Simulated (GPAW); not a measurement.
**Magnetic state of 1 ML Co on Au(111), fcc site, 3 substrate layers from several starts**

Wanted: the moments of 1 ML Co on Au(111), fcc site, 3 substrate layers and the energy of each order that was tried.

Calculated with GPAW 26.7.0; PBE; plane waves with GPAW's PAW setups, scalar-relativistic.

### 1. Starting point

The cell holds 4 atoms: 3 Au and 1 Co. Its edges and angles: a = 2.878 Å, b = 2.878 Å, c = 20.814 Å, α = 90.0°, β = 90.0°, γ = 120.0°. pseudomorphic film on the substrate's lattice, hard-sphere layer spacings, unrelaxed, 14 A of vacuum. Vacuum lies along c.

### 2. Start 1: ferro +

Parallel moments need no larger cell; this start tests for a ferromagnetic state only.

Input file order1.py:

```python
import json
import numpy as np
from ase import Atoms
from ase.parallel import paropen, parprint
from gpaw import GPAW

atoms = Atoms(['Au', 'Au', 'Au', 'Co'],
    cell=[[2.877925, 0.0, 0.0],
         [-1.438962, 2.492356, 0.0],
         [0.0, 0.0, 20.813798]],
    scaled_positions=[[0.0, 0.0, 0.336315],
         [0.666667, 0.333333, 0.449212],
         [0.333333, 0.666667, 0.562109],
         [0.0, 0.0, 0.663685]],
    pbc=True,
    magmoms=[0.0, 0.0, 0.0, 2.0])
atoms.calc = GPAW(mode={'name': 'pw', 'ecut': 500},
    xc='PBE',
    kpts={'size': (14, 14, 1), 'gamma': True},
    occupations={'name': 'fermi-dirac', 'width': 0.05},
    convergence={'density': 1e-05, 'energy': 1e-05},
    maxiter=250,
    symmetry={'tolerance': 1e-4},
    txt='order1.txt')
e = atoms.get_potential_energy(force_consistent=True)
res = {'free_energy': e, 'energy_sigma0': atoms.get_potential_energy(), 'fermi_energy': atoms.calc.get_fermi_level()}
res['moments'] = atoms.get_magnetic_moments().tolist()
res['total'] = atoms.get_magnetic_moment()
parprint('site moments (muB):', np.round(res['moments'], 3))
parprint(f"total moment: {res['total']:.3f} muB")
parprint(f'free energy: {e:.6f} eV')
atoms.calc.write('order1.gpw')
with paropen('results.json', 'w') as f:
    json.dump(res, f)
```

Launch:

```
$ OMP_NUM_THREADS=1 mpirun -n 4 gpaw python order1.py > order1.log
```

Numbers of over 12 decimals in the logs are rounded to 6 here.

The program printed:

```text
site moments (muB): [0.011 0.011 0.031 1.986]
total moment: 2.011 muB
free energy: -15.657212 eV

--- order1.txt ---
Input parameters:
  mode=PW(ecut=500),
  convergence={'density': 1e-05, 'energy': 1e-05},
  kpts=MonkhorstPack(size=(14, 14, 1), gamma=True),
  maxiter=250,
  occupations=Occupations(name='fermi-dirac', width=0.05),
  symmetry=Symmetry(tolerance=0.0001),
  xc=XC(name='PBE')

Diagonalizing LCAO Hamiltonian
Converting LCAO to pw mode

       Co

        Au

           Au

       Au

Atoms  # Å, Bohr magnetons
|   | symbol |         x |        y |         z |    initial magnetic moments |
|---|--------|-----------|----------|-----------|-----------------------------|
| 0 |     Au |  0.000000 | 0.000000 |  6.999992 | ( 0.0000,  0.0000,  0.0000) |
| 1 |     Au |  1.438964 | 0.830785 |  9.349808 | ( 0.0000,  0.0000,  0.0000) |
| 2 |     Au | -0.000001 | 1.661571 | 11.699623 | ( 0.0000,  0.0000,  0.0000) |
| 3 |     Co |  0.000000 | 0.000000 | 13.813806 | ( 0.0000,  0.0000,  2.0000) |

Unit cell  # Å
| periodic |         x |        y |         z |   lengths |     angles |
|----------|-----------|----------|-----------|-----------|------------|
|      yes |  2.877925 | 0.000000 |  0.000000 |  2.877925 |  90.000000 |
|      yes | -1.438962 | 2.492356 |  0.000000 |  2.877925 |  90.000000 |
|      yes |  0.000000 | 0.000000 | 20.813798 | 20.813798 | 119.999993 |

Number of symmetries: 6

BZ-sampling:
  Number of BZ points: 196
  Number of IBZ points: 24

  Monkhorst-Pack size: [14, 14, 1]
  Monkhorst-Pack shift: [0.035714, 0.035714, 0.0]

K-points  # in reciprocal-cell coordinates
|     |                                coordinates |     weight |
|-----|--------------------------------------------|------------|
|   0 | (  0.00000000,   0.00000000,   0.00000000) | 0.00510204 |
|   1 | (  0.07142857,   0.00000000,   0.00000000) | 0.03061224 |
|   2 | (  0.14285714,  -0.07142857,   0.00000000) | 0.03061224 |
|   3 | (  0.14285714,   0.00000000,   0.00000000) | 0.03061224 |
|   4 | (  0.21428571,  -0.07142857,   0.00000000) | 0.06122449 |
|   5 | (  0.21428571,   0.00000000,   0.00000000) | 0.03061224 |
|   6 | (  0.28571429,  -0.14285714,   0.00000000) | 0.03061224 |
|   7 | (  0.28571429,  -0.07142857,   0.00000000) | 0.06122449 |
|   8 | (  0.28571429,   0.00000000,   0.00000000) | 0.03061224 |
|   9 | (  0.35714286,  -0.14285714,   0.00000000) | 0.06122449 |
| ... |                                            |            |
|  23 | (  0.50000000,   0.50000000,   0.00000000) | 0.01530612 |

Plane wave coefficients: 3816
Cutoff: 500.0 eV

Spin-components: 2 (collinear spins)
Bands:           31
Projectors:      24
Spin-degeneracy: 1
Datatype:        complex128

Parallelization:
  kpt:    4
  domain: 1
  band:   1

Density:
  Valence electrons: 42.0
  Components: 2
  Grid points: [ 15  15 108]
  Charge: 0.0  # |e|

Potential:
  Grid points: [ 15  15 108]

species:
  Au:
    name:    Gold
    Z:       79.0
    valence: 11
    core:    68
    charge:  0.0  # [|e|]
    compensation charges:
      type: gauss
      rc: 0.42  # [Å]
      lmax: 2
    cutoffs:
      filter: 2.33  # [Å]
      core: 2.81  # [Å]
    projectors
    | kind |    occ | energy [eV] | rcut [Å] |
    |------|--------|-------------|----------|
    |   6s |  1.000 |      -5.728 |    1.323 |
    |   6p |  0.000 |      -0.775 |    1.323 |
    |   5d | 10.000 |      -6.891 |    1.323 |
    |    s |        |      21.484 |    1.323 |
    |    p |        |      26.436 |    1.323 |
    |    d |        |      20.321 |    1.323 |

    Using partial waves for Au as LCAO basis

  Co:
    name:    Cobalt
    Z:       27.0
    valence: 9
    core:    18
    charge:  0.0  # [|e|]
    compensation charges:
      type: gauss
      rc: 0.32  # [Å]
      lmax: 2
    cutoffs:
      filter: 1.87  # [Å]
      core: 2.55  # [Å]
    projectors
    | kind |    occ | energy [eV] | rcut [Å] |
    |------|--------|-------------|----------|
    |   4s |  2.000 |      -5.469 |    1.005 |
    |   4p |  0.000 |      -1.277 |    1.058 |
    |   3d |  7.000 |      -8.205 |    1.005 |
    |    s |        |      21.742 |    1.005 |
    |    p |        |      25.934 |    1.058 |
    |    d |        |      19.007 |    1.005 |

    Using partial waves for Co as LCAO basis

Reference energy: -1587697.523234  # eV

eigensolver:
  PPCG
  Converge bands: occupied
  niter=2

density mixing:
  MSR1-Mixer
  Pratt-step length: 0.05
  Maximum mixing coefficient: 0.75
  Old densities: 10
  SVD Regularization: 0.005
  Good broyden scale: 1.0
  Trust region scale: 1.0
  Backstep threshold: 4.0
  History deletion threshold: 6.0
  Fourier metric: weight=20.0, sigma=0.015

occupation numbers:
  Fermi-Dirac:
    width: 0.0500  # eV

poisson solver:
  ecut: 4000.0  # eV

xc functional:
  name: PBE with 2 nearest neighbor stencil

convergence criteria:
- Maximum integral of absolute [dens]ity change: 1e-05 electrons / valence electron
- Maximum [total energy] change in last 3 cyles: 1e-05 eV / valence electron
- Maximum integral of absolute [eigenst]ate change: 4e-08 eV^2 / valence electron
maximum number of iterations: 250

SCF iterations
|iter     |      energy | eigst |  dens |  magmom |
|---------|-------------|-------|-------|---------|
|iter:   1|       0s |  -23.389565 | -0.08 |       |  +2.0012|
|iter:   2|       2s |  -25.390455 | -0.66 | -0.68 |  +1.9067|
|iter:   3|       4s |  -16.684108 | -1.08 | -0.67 |  +1.9538|
|iter:   4|       6s |  -16.150395 | -1.58 | -1.03 |  +1.9243|
|iter:   5|       7s |  -15.946408 | -2.54 | -1.18 |  +1.9222|
|iter:   6|       9s |  -15.738643 | -2.16 | -1.27 |  +1.9265|
|iter:   7|      11s |  -15.681763 | -2.58 | -1.43 |  +1.9412|
|iter:   8|      13s |  -15.641563 | -2.58 | -1.57 |  +1.9698|
|iter:   9|      15s |  -15.639112 | -3.50 | -1.91 |  +1.9867|
|iter:  10|      16s |  -15.642411 | -3.20 | -2.07 |  +2.0061|
|iter:  11|      18s |  -15.641709 | -3.86 | -2.36 |  +2.0232|
|iter:  12|      20s |  -15.642143 | -4.53 | -2.73 |  +2.0228|
|iter:  13|      22s |  -15.642058 | -4.86 | -2.89 |  +2.0223|
|iter:  14|      24s |  -15.642394c| -5.15 | -3.12 |  +2.0206|
|iter:  15|      25s |  -15.642630 | -5.14 | -3.26 |  +2.0169|
|iter:  16|      27s |  -15.642690c| -5.26 | -3.39 |  +2.0148|
|iter:  17|      29s |  -15.642891c| -5.30 | -3.20 |  +2.0114|
|iter:  18|      31s |  -15.642975c| -5.52 | -3.74 |  +2.0097|
|iter:  19|      33s |  -15.642970c| -6.84 | -4.08 |  +2.0099|
|iter:  20|      35s |  -15.642978c| -7.13 | -4.22 |  +2.0107|
|iter:  21|      36s |  -15.642996c| -7.34 | -4.62 |  +2.0107|
|iter:  22|      38s |  -15.642979c| -7.79c| -4.30 |  +2.0108|
|iter:  23|      39s |  -15.642981c| -8.06c| -5.03c|  +2.0108|

Converged in 23 steps
Energy contributions relative to reference atoms: (reference = -1587697.523234)

Energy contributions:
  Kinetic:         -11.817096
  Coulomb:           8.799667
  Zero:              0.503004
  External:          0.000000
  Xc:              -13.114326
  Entropy:          -0.028461
  Spinorbit:         0.000000
  ----------------------------
  Free energy:     -15.657212
  Extrapolated:    -15.642981

dipole moment: (-8.774813, -15.175937, 0.020816)  # |e|*Ang

Total magnetic moment: (0.000000, 0.000000, 2.010774)

Local magnetic moments
|        x |        y |        z |
|----------|----------|----------|
| 0.000000 | 0.000000 | 0.010895 |  # Au   0
| 0.000000 | 0.000000 | 0.010660 |  # Au   1
| 0.000000 | 0.000000 | 0.030934 |  # Au   2
| 0.000000 | 0.000000 | 1.985779 |  # Co   3

Fermi level: 1.312
Eigenvalues  # (at kpt = [0.000, 0.000, 0.000])
| band index |      eig [eV] | occ [0-1] |      eig [eV] | occ [0-1] |
|------------|---------------|-----------|---------------|-----------|
|          0 |        -8.042 |     1.000 |        -8.033 |     1.000 |
|        ... |               |           |               |           |
|         15 |        -1.567 |     1.000 |        -1.498 |     1.000 |
|         16 |        -1.202 |     1.000 |        -0.789 |     1.000 |
|         17 |        -0.873 |     1.000 |        -0.789 |     1.000 |
|         18 |        -0.873 |     1.000 |        -0.143 |     1.000 |
|         19 |        -0.748 |     1.000 |         0.816 |     1.000 |
|         20 |        -0.748 |     1.000 |         1.020 |     0.997 |
|         21 |        -0.352 |     1.000 |         1.020 |     0.997 |
|         22 |        -0.352 |     1.000 |         1.675 |     0.001 |
|         23 |         0.348 |     1.000 |         1.762 |     0.000 |
|         24 |         1.643 |     0.001 |         1.762 |     0.000 |
|         25 |         5.921 |     0.000 |         5.928 |     0.000 |
|         26 |         6.049 |     0.000 |         6.069 |     0.000 |
|         27 |         7.640 |     0.000 |         7.655 |     0.000 |
|         28 |         7.862 |     0.000 |         7.902 |     0.000 |
|         29 |        10.279 |     0.000 |        10.286 |     0.000 |
|         30 |        10.938 |     0.000 |        10.980 |     0.000 |

No gap
No difference between direct/indirect transitions
```

Elapsed: 44 s, on 4 MPI ranks of Arm Neoverse V2, shared host; peak memory 0.94 GiB.

Spin moment in the augmentation sphere by atom:

| atom | spin moment in the augmentation sphere (μB) |
| --- | --- |
| Au1 | 0.01 |
| Au2 | 0.01 |
| Au3 | 0.03 |
| Co4 | 1.99 |

Read from the output:

```
magnetization : 2.011 μB
final state   : ferromagnetic
```

After 23 cycles the largest moment stands at 1.99 μB.

(Part 1 of 2 ends here.)

[Logs and program files are shortened in this print: banners, set-up blocks, solver, clock and traceback lines can be left out without a mark of their own.]

[Logs are printed without paths, hosts, clocks, repeated set-up lines and the standing remarks that a program may print on its own settings, such as how far it seeks lower states.]

[Hosts, paths, dates, database ids (printed as entryN), source tags and the programs' standing remarks are cut or masked in the printed files.]

[Where a cell is said to come from a database of computed structures, the database is the Materials Project.]
